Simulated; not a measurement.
# A breaking trace: apex to apex contact, between Al (111) faces with pyramids, part 6 of 8

Aim: conductance and force as the electrodes are drawn apart.

DFT PBE, plane waves, PAW; relaxation of a junction, electrodes held but for their tips (the session's first sound run).

So far, conductance of the junction (G₀): step 3 (transmission, displacement 0 Å) 0.969; step 5 (displacement 0.3 Å) 1.03; step 7 (displacement 0.6 Å) 0.990; step 9 (displacement 0.9 Å) 0.826; step 11 (displacement 1.2 Å) 0.609.

### Step 12. Relaxation of the scattering region, displacement 1.5 Å

This step: DFT PBE, plane waves, PAW; relaxation of a junction, electrodes held but for their tips.

The electrodes are moved to a displacement of 1.5 Å, starting from the last relaxed geometry, with the added length put in thirds behind each tip atom and into one gap between the tips; the free atoms then relax.

The cell differs from the one that the last finished run ended in (c 24.437 → 24.737 Å).

input.yaml

```yaml
crystal:
  lattice:
    - [8.570134188, 0.0, 0.0]
    - [4.285067094, 7.4219539206, 0.0]
    - [0.0, 0.0, 24.7369467319]
  atoms:
    - { symbol: Al, position: [0.722222222, 0.722222222, 0.0] }
    - { symbol: Al, position: [0.722222222, 0.055555556, 0.0] }
    - { symbol: Al, position: [0.722222222, 0.388888889, 0.0] }
    - { symbol: Al, position: [0.055555556, 0.722222222, 0.0] }
    - { symbol: Al, position: [0.055555556, 0.055555556, 0.0] }
    - { symbol: Al, position: [0.055555556, 0.388888889, 0.0] }
    - { symbol: Al, position: [0.388888889, 0.722222222, 0.0] }
    - { symbol: Al, position: [0.388888889, 0.055555556, 0.0] }
    - { symbol: Al, position: [0.388888889, 0.388888889, 0.0] }
    - { symbol: Al, position: [0.833333333, 0.833333333, 0.094291956] }
    - { symbol: Al, position: [0.833333333, 0.166666667, 0.094291956] }
    - { symbol: Al, position: [0.833333333, 0.5, 0.094291956] }
    - { symbol: Al, position: [0.166666667, 0.833333333, 0.094291956] }
    - { symbol: Al, position: [0.166666667, 0.166666667, 0.094291956] }
    - { symbol: Al, position: [0.166666667, 0.5, 0.094291956] }
    - { symbol: Al, position: [0.5, 0.833333333, 0.094291956] }
    - { symbol: Al, position: [0.5, 0.166666667, 0.094291956] }
    - { symbol: Al, position: [0.5, 0.5, 0.094291956] }
    - { symbol: Al, position: [0.944444444, 0.944444444, 0.188583912] }
    - { symbol: Al, position: [0.944444444, 0.277777778, 0.188583912] }
    - { symbol: Al, position: [0.944444444, 0.611111111, 0.188583912] }
    - { symbol: Al, position: [0.277777778, 0.944444444, 0.188583912] }
    - { symbol: Al, position: [0.277777778, 0.277777778, 0.188583912] }
    - { symbol: Al, position: [0.277777778, 0.611111111, 0.188583912] }
    - { symbol: Al, position: [0.611111111, 0.944444444, 0.188583912] }
    - { symbol: Al, position: [0.611111111, 0.277777778, 0.188583912] }
    - { symbol: Al, position: [0.611111111, 0.611111111, 0.188583912] }
    - { symbol: Al, position: [0.387401396, 0.387401396, 0.275694776] }
    - { symbol: Al, position: [0.725197208, 0.387401396, 0.275694776] }
    - { symbol: Al, position: [0.387401396, 0.725197208, 0.275694776] }
    - { symbol: Al, position: [0.5, 0.5, 0.363420289] }
    - { symbol: Al, position: [0.5, 0.5, 0.542287755] }
    - { symbol: Al, position: [0.612598604, 0.612598604, 0.630013269] }
    - { symbol: Al, position: [0.274802792, 0.612598604, 0.630013269] }
    - { symbol: Al, position: [0.612598604, 0.274802792, 0.630013269] }
    - { symbol: Al, position: [0.388888889, 0.388888889, 0.717124132] }
    - { symbol: Al, position: [0.388888889, 0.722222222, 0.717124132] }
    - { symbol: Al, position: [0.388888889, 0.055555556, 0.717124132] }
    - { symbol: Al, position: [0.722222222, 0.388888889, 0.717124132] }
    - { symbol: Al, position: [0.722222222, 0.722222222, 0.717124132] }
    - { symbol: Al, position: [0.722222222, 0.055555556, 0.717124132] }
    - { symbol: Al, position: [0.055555556, 0.388888889, 0.717124132] }
    - { symbol: Al, position: [0.055555556, 0.722222222, 0.717124132] }
    - { symbol: Al, position: [0.055555556, 0.055555556, 0.717124132] }
    - { symbol: Al, position: [0.5, 0.5, 0.811416088] }
    - { symbol: Al, position: [0.5, 0.833333333, 0.811416088] }
    - { symbol: Al, position: [0.5, 0.166666667, 0.811416088] }
    - { symbol: Al, position: [0.833333333, 0.5, 0.811416088] }
    - { symbol: Al, position: [0.833333333, 0.833333333, 0.811416088] }
    - { symbol: Al, position: [0.833333333, 0.166666667, 0.811416088] }
    - { symbol: Al, position: [0.166666667, 0.5, 0.811416088] }
    - { symbol: Al, position: [0.166666667, 0.833333333, 0.811416088] }
    - { symbol: Al, position: [0.166666667, 0.166666667, 0.811416088] }
    - { symbol: Al, position: [0.611111111, 0.611111111, 0.905708044] }
    - { symbol: Al, position: [0.611111111, 0.944444444, 0.905708044] }
    - { symbol: Al, position: [0.611111111, 0.277777778, 0.905708044] }
    - { symbol: Al, position: [0.944444444, 0.611111111, 0.905708044] }
    - { symbol: Al, position: [0.944444444, 0.944444444, 0.905708044] }
    - { symbol: Al, position: [0.944444444, 0.277777778, 0.905708044] }
    - { symbol: Al, position: [0.277777778, 0.611111111, 0.905708044] }
    - { symbol: Al, position: [0.277777778, 0.944444444, 0.905708044] }
    - { symbol: Al, position: [0.277777778, 0.277777778, 0.905708044] }
kpoints:
  mp_grid: { grid: [2, 2, 1] }
scf:
  occupations: { method: fermi_dirac, width: 0.1 }
hamiltonian:
  xc: pbe
relax:
  constraints:
    - { sites: [0, 1, 2, 3, 4, 5, 6, 7, 8, 9, 10, 11, 12, 13, 14, 15, 16, 17, 18, 19, 20, 21, 22, 23, 24, 25, 26, 35, 36, 37, 38, 39, 40, 41, 42, 43, 44, 45, 46, 47, 48, 49, 50, 51, 52, 53, 54, 55, 56, 57, 58, 59, 60, 61] }
  f_tol: 0.05
  max_steps: 45
```

Launch:

```
dft run input.yaml --threads 16 --pin off --max-ram 61440MiB --backend cuda --events-out ev --progress --plain --runs-dir out --max-vram 78GiB
```

Numbers of over 12 decimals in the logs are rounded to 6 here.

What it wrote:

```text
[...]
Crystal: 62 atoms, lattice volume = 1573.446 Å³
Basis set: ecut = 420 eV, 30809 PW (Γ), exchange–correlation on 120×120×360 points (8 copies of the dense FFT grid, shifted against one another)
Bands: 155, of which v1, the nominal top of the filled ones, is band 93 counted from 1 (92 counted from 0)
Symmetry: 12 space group operations
[...]
k-points: 2 of 4
[...]
- { symbol: Al, position: [0.388889, 0.722222, 4.838707626779593e-11] }
    - { symbol: Al, position: [0.388889, 0.055556, 4.838707626779593e-11] }
    - { symbol: Al, position: [0.388888889, 0.388889, 4.838707626779593e-11] }
    - { symbol: Al, position: [0.833333, 0.833333, 0.094292] }
    - { symbol: Al, position: [0.833333, 0.166667, 0.094292] }
[...]
- { symbol: Al, position: [0.944444, 0.277777778, 0.905708] }
    - { symbol: Al, position: [0.277778, 0.611111111, 0.905708] }
    - { symbol: Al, position: [0.277778, 0.944444, 0.905708] }
    - { symbol: Al, position: [0.277778, 0.277777778, 0.905708] }
[key lines of the parts left out:]
SCF converged after 6 iterations
```

The job ended after 1.7 s (1 × NVIDIA GB200 with 16 threads of Arm Neoverse V2, shared host; peak memory 1.3 GiB; 4.3 s of CPU time).

The largest force component on a free atom ends at 0.018 eV/Å, under the limit of 0.05. The apex atoms end 4.63 Å apart.

### Step 13. Transmission, displacement 1.5 Å

This step: DFT PBE, plane waves, PAW; transmission of a junction between electrodes.

The transmission is computed for this geometry in the same way.

input.yaml

```yaml
crystal:
  lattice:
    - [8.570134188, 0.0, 0.0]
    - [4.285067094, 7.4219539206, 0.0]
    - [0.0, 0.0, 24.7369467319]
  atoms:
    - { symbol: Al, position: [0.722222222, 0.722222222, 0.0] }
    - { symbol: Al, position: [0.722222222, 0.055555556, 0.0] }
    - { symbol: Al, position: [0.722222222, 0.388888889, 0.0] }
    - { symbol: Al, position: [0.055555556, 0.722222222, 0.0] }
    - { symbol: Al, position: [0.0555555557, 0.0555555557, 0.0] }
    - { symbol: Al, position: [0.0555555557, 0.3888888887, 0.0] }
    - { symbol: Al, position: [0.388888889, 0.722222222, 0.0] }
    - { symbol: Al, position: [0.3888888887, 0.0555555557, 0.0] }
    - { symbol: Al, position: [0.388888889, 0.388888889, 0.0] }
    - { symbol: Al, position: [0.8333333333, 0.8333333333, 0.094291956] }
    - { symbol: Al, position: [0.833333333, 0.166666667, 0.094291956] }
    - { symbol: Al, position: [0.833333333, 0.5, 0.094291956] }
    - { symbol: Al, position: [0.166666667, 0.833333333, 0.094291956] }
    - { symbol: Al, position: [0.1666666667, 0.1666666667, 0.094291956] }
    - { symbol: Al, position: [0.166666667, 0.5, 0.094291956] }
    - { symbol: Al, position: [0.5, 0.833333333, 0.094291956] }
    - { symbol: Al, position: [0.5, 0.166666667, 0.094291956] }
    - { symbol: Al, position: [0.5, 0.5, 0.094291956] }
    - { symbol: Al, position: [0.9444444443, 0.9444444443, 0.188583912] }
    - { symbol: Al, position: [0.944444444, 0.277777778, 0.188583912] }
    - { symbol: Al, position: [0.9444444443, 0.6111111113, 0.188583912] }
    - { symbol: Al, position: [0.277777778, 0.944444444, 0.188583912] }
    - { symbol: Al, position: [0.277777778, 0.277777778, 0.188583912] }
    - { symbol: Al, position: [0.277777778, 0.611111111, 0.188583912] }
    - { symbol: Al, position: [0.6111111113, 0.9444444443, 0.188583912] }
    - { symbol: Al, position: [0.611111111, 0.277777778, 0.188583912] }
    - { symbol: Al, position: [0.611111111, 0.611111111, 0.188583912] }
    - { symbol: Al, position: [0.3874647367, 0.3874647367, 0.2755958302] }
    - { symbol: Al, position: [0.7250705266, 0.3874647367, 0.2755958302] }
    - { symbol: Al, position: [0.3874647367, 0.7250705266, 0.2755958302] }
    - { symbol: Al, position: [0.5, 0.5, 0.3592439851] }
    - { symbol: Al, position: [0.5, 0.5, 0.546464059] }
    - { symbol: Al, position: [0.6125352633, 0.6125352633, 0.6301122139] }
    - { symbol: Al, position: [0.2749294734, 0.6125352633, 0.6301122139] }
    - { symbol: Al, position: [0.6125352633, 0.2749294734, 0.6301122139] }
    - { symbol: Al, position: [0.388888889, 0.388888889, 0.717124132] }
    - { symbol: Al, position: [0.388888889, 0.722222222, 0.717124132] }
    - { symbol: Al, position: [0.3888888887, 0.0555555557, 0.717124132] }
    - { symbol: Al, position: [0.722222222, 0.388888889, 0.717124132] }
    - { symbol: Al, position: [0.722222222, 0.722222222, 0.717124132] }
    - { symbol: Al, position: [0.722222222, 0.055555556, 0.717124132] }
    - { symbol: Al, position: [0.0555555557, 0.3888888887, 0.717124132] }
    - { symbol: Al, position: [0.055555556, 0.722222222, 0.717124132] }
    - { symbol: Al, position: [0.0555555557, 0.0555555557, 0.717124132] }
    - { symbol: Al, position: [0.5, 0.5, 0.811416088] }
    - { symbol: Al, position: [0.5, 0.833333333, 0.811416088] }
    - { symbol: Al, position: [0.5, 0.166666667, 0.811416088] }
    - { symbol: Al, position: [0.833333333, 0.5, 0.811416088] }
    - { symbol: Al, position: [0.8333333333, 0.8333333333, 0.811416088] }
    - { symbol: Al, position: [0.833333333, 0.166666667, 0.811416088] }
    - { symbol: Al, position: [0.166666667, 0.5, 0.811416088] }
    - { symbol: Al, position: [0.166666667, 0.833333333, 0.811416088] }
    - { symbol: Al, position: [0.1666666667, 0.1666666667, 0.811416088] }
    - { symbol: Al, position: [0.611111111, 0.611111111, 0.905708044] }
    - { symbol: Al, position: [0.6111111113, 0.9444444443, 0.905708044] }
    - { symbol: Al, position: [0.611111111, 0.277777778, 0.905708044] }
    - { symbol: Al, position: [0.9444444443, 0.6111111113, 0.905708044] }
    - { symbol: Al, position: [0.9444444443, 0.9444444443, 0.905708044] }
    - { symbol: Al, position: [0.944444444, 0.277777778, 0.905708044] }
    - { symbol: Al, position: [0.277777778, 0.611111111, 0.905708044] }
    - { symbol: Al, position: [0.277777778, 0.944444444, 0.905708044] }
    - { symbol: Al, position: [0.277777778, 0.277777778, 0.905708044] }
kpoints:
  mp_grid: { grid: [4, 4, 1] }
scf:
  occupations: { method: fermi_dirac, width: 0.1 }
hamiltonian:
  xc: pbe
output:
  transmission:
    leads: [[53, 0]]
    e_range: [-0.42, 0.42]
    de: 0.035
    kmesh: [4, 4]
  write_potential: true
  write_density: true
  volumetric_format: npy
```

What it wrote:

```text
[...]
Crystal: 62 atoms, lattice volume = 1573.446 Å³
Basis set: ecut = 420 eV, 30809 PW (Γ)
Bands: 155, of which v1, the nominal top of the filled ones, is band 93 counted from 1 (92 counted from 0)
Symmetry: 12 space group operations
[...]
k-points: 4 of 16
[...]
SCF converged after 7 iterations
[...]
--- Transmission ---
  basis      : 559 plane waves across, 31 finite elements along
  points     : 4, standing for a mesh of 4 x 4
  on the GPU : 4 of these points
[...]
filled         : 11.4 meV over the level at which it is neutral
    channels       : 1.168750e1 a spin
[...]
junction   : crystal 0 to crystal 0, -0.47 to 21.94 Å
    transmission   : 4.150435e-1 a spin
[...]
resistance     : 1.9502e-2 Ω µm² beyond half of each lead's own
```

Elapsed: 39 s, on 1 × NVIDIA GB200 with 16 threads; peak memory 4.6 GiB; 5.3 min of CPU time.

The conductance is 0.407 G₀. The conductance is 0.67 times that of the last run that gave one. The lead's Hamiltonian steps by 27.3 meV, which the program calls too much for a lead. The largest term of the program's error estimate is 48 %, from the k-mesh.

### Step 14. Relaxation of the scattering region, displacement 1.9 Å

This step: DFT PBE, plane waves, PAW; relaxation of a junction, electrodes held but for their tips.

The electrodes are moved to a displacement of 1.9 Å, starting from the last relaxed geometry, with the added length put in thirds behind each tip atom and into one gap between the tips; the free atoms then relax.

The cell differs from the one that the last finished run ended in (c 24.737 → 25.137 Å).

input.yaml

```yaml
crystal:
  lattice:
    - [8.570134188, 0.0, 0.0]
    - [4.285067094, 7.4219539206, 0.0]
    - [0.0, 0.0, 25.1369467319]
  atoms:
    - { symbol: Al, position: [0.722222222, 0.722222222, 0.0] }
    - { symbol: Al, position: [0.722222222, 0.055555556, 0.0] }
    - { symbol: Al, position: [0.722222222, 0.388888889, 0.0] }
    - { symbol: Al, position: [0.055555556, 0.722222222, 0.0] }
    - { symbol: Al, position: [0.055555556, 0.055555556, 0.0] }
    - { symbol: Al, position: [0.055555556, 0.388888889, 0.0] }
    - { symbol: Al, position: [0.388888889, 0.722222222, 0.0] }
    - { symbol: Al, position: [0.388888889, 0.055555556, 0.0] }
    - { symbol: Al, position: [0.388888889, 0.388888889, 0.0] }
    - { symbol: Al, position: [0.833333333, 0.833333333, 0.092791504] }
    - { symbol: Al, position: [0.833333333, 0.166666667, 0.092791504] }
    - { symbol: Al, position: [0.833333333, 0.5, 0.092791504] }
    - { symbol: Al, position: [0.166666667, 0.833333333, 0.092791504] }
    - { symbol: Al, position: [0.166666667, 0.166666667, 0.092791504] }
    - { symbol: Al, position: [0.166666667, 0.5, 0.092791504] }
    - { symbol: Al, position: [0.5, 0.833333333, 0.092791504] }
    - { symbol: Al, position: [0.5, 0.166666667, 0.092791504] }
    - { symbol: Al, position: [0.5, 0.5, 0.092791504] }
    - { symbol: Al, position: [0.944444444, 0.944444444, 0.185583008] }
    - { symbol: Al, position: [0.944444444, 0.277777778, 0.185583008] }
    - { symbol: Al, position: [0.944444444, 0.611111111, 0.185583008] }
    - { symbol: Al, position: [0.277777778, 0.944444444, 0.185583008] }
    - { symbol: Al, position: [0.277777778, 0.277777778, 0.185583008] }
    - { symbol: Al, position: [0.277777778, 0.611111111, 0.185583008] }
    - { symbol: Al, position: [0.611111111, 0.944444444, 0.185583008] }
    - { symbol: Al, position: [0.611111111, 0.277777778, 0.185583008] }
    - { symbol: Al, position: [0.611111111, 0.611111111, 0.185583008] }
    - { symbol: Al, position: [0.387464737, 0.387464737, 0.27121032] }
    - { symbol: Al, position: [0.725070527, 0.387464737, 0.27121032] }
    - { symbol: Al, position: [0.387464737, 0.725070527, 0.27121032] }
    - { symbol: Al, position: [0.5, 0.5, 0.358831673] }
    - { symbol: Al, position: [0.5, 0.5, 0.548376823] }
    - { symbol: Al, position: [0.612535263, 0.612535263, 0.635998176] }
    - { symbol: Al, position: [0.274929473, 0.612535263, 0.635998176] }
    - { symbol: Al, position: [0.612535263, 0.274929473, 0.635998176] }
    - { symbol: Al, position: [0.388888889, 0.388888889, 0.721625488] }
    - { symbol: Al, position: [0.388888889, 0.722222222, 0.721625488] }
    - { symbol: Al, position: [0.388888889, 0.055555556, 0.721625488] }
    - { symbol: Al, position: [0.722222222, 0.388888889, 0.721625488] }
    - { symbol: Al, position: [0.722222222, 0.722222222, 0.721625488] }
    - { symbol: Al, position: [0.722222222, 0.055555556, 0.721625488] }
    - { symbol: Al, position: [0.055555556, 0.388888889, 0.721625488] }
    - { symbol: Al, position: [0.055555556, 0.722222222, 0.721625488] }
    - { symbol: Al, position: [0.055555556, 0.055555556, 0.721625488] }
    - { symbol: Al, position: [0.5, 0.5, 0.814416992] }
    - { symbol: Al, position: [0.5, 0.833333333, 0.814416992] }
    - { symbol: Al, position: [0.5, 0.166666667, 0.814416992] }
    - { symbol: Al, position: [0.833333333, 0.5, 0.814416992] }
    - { symbol: Al, position: [0.833333333, 0.833333333, 0.814416992] }
    - { symbol: Al, position: [0.833333333, 0.166666667, 0.814416992] }
    - { symbol: Al, position: [0.166666667, 0.5, 0.814416992] }
    - { symbol: Al, position: [0.166666667, 0.833333333, 0.814416992] }
    - { symbol: Al, position: [0.166666667, 0.166666667, 0.814416992] }
    - { symbol: Al, position: [0.611111111, 0.611111111, 0.907208496] }
    - { symbol: Al, position: [0.611111111, 0.944444444, 0.907208496] }
    - { symbol: Al, position: [0.611111111, 0.277777778, 0.907208496] }
    - { symbol: Al, position: [0.944444444, 0.611111111, 0.907208496] }
    - { symbol: Al, position: [0.944444444, 0.944444444, 0.907208496] }
    - { symbol: Al, position: [0.944444444, 0.277777778, 0.907208496] }
    - { symbol: Al, position: [0.277777778, 0.611111111, 0.907208496] }
    - { symbol: Al, position: [0.277777778, 0.944444444, 0.907208496] }
    - { symbol: Al, position: [0.277777778, 0.277777778, 0.907208496] }
kpoints:
  mp_grid: { grid: [2, 2, 1] }
scf:
  occupations: { method: fermi_dirac, width: 0.1 }
hamiltonian:
  xc: pbe
relax:
  constraints:
    - { sites: [0, 1, 2, 3, 4, 5, 6, 7, 8, 9, 10, 11, 12, 13, 14, 15, 16, 17, 18, 19, 20, 21, 22, 23, 24, 25, 26, 35, 36, 37, 38, 39, 40, 41, 42, 43, 44, 45, 46, 47, 48, 49, 50, 51, 52, 53, 54, 55, 56, 57, 58, 59, 60, 61] }
  f_tol: 0.05
  max_steps: 45
```

What it wrote:

```text
[...]
Crystal: 62 atoms, lattice volume = 1598.889 Å³
Basis set: ecut = 420 eV, 31279 PW (Γ), exchange–correlation on 120×120×360 points (8 copies of the dense FFT grid, shifted against one another)
Bands: 155, of which v1, the nominal top of the filled ones, is band 93 counted from 1 (92 counted from 0)
Symmetry: 12 space group operations
[...]
k-points: 2 of 4
[...]
- { symbol: Al, position: [0.055556, 0.388889, 0.0] }
    - { symbol: Al, position: [0.388889, 0.722222, 0.0] }
    - { symbol: Al, position: [0.388889, 0.055556, 0.0] }
    - { symbol: Al, position: [0.388889, 0.388889, 0.0] }
    - { symbol: Al, position: [0.833333, 0.833333, 0.092792] }
    - { symbol: Al, position: [0.833333, 0.166667, 0.092792] }
[...]
- { symbol: Al, position: [0.944444, 0.277778, 0.907208] }
    - { symbol: Al, position: [0.277777778, 0.611111, 0.907208] }
    - { symbol: Al, position: [0.277778, 0.944444, 0.907208] }
    - { symbol: Al, position: [0.277778, 0.277778, 0.907208] }
[key lines of the parts left out:]
SCF converged after 6 iterations
```

It took 1.9 s on 1 × NVIDIA GB200 with 16 threads; peak memory 1.3 GiB.

The largest force component on a free atom ends at 0.036 eV/Å, under the limit of 0.05. The apex atoms end 5.04 Å apart.

(Part 6 of 8 ends here.)

[Logs are printed without paths, hosts, clocks, repeated set-up lines and the standing remarks that a program may print on its own settings, such as how far it seeks lower states.]

[Hosts, paths, dates, database ids (printed as entryN), source tags and the programs' standing remarks are cut or masked in the printed files.]
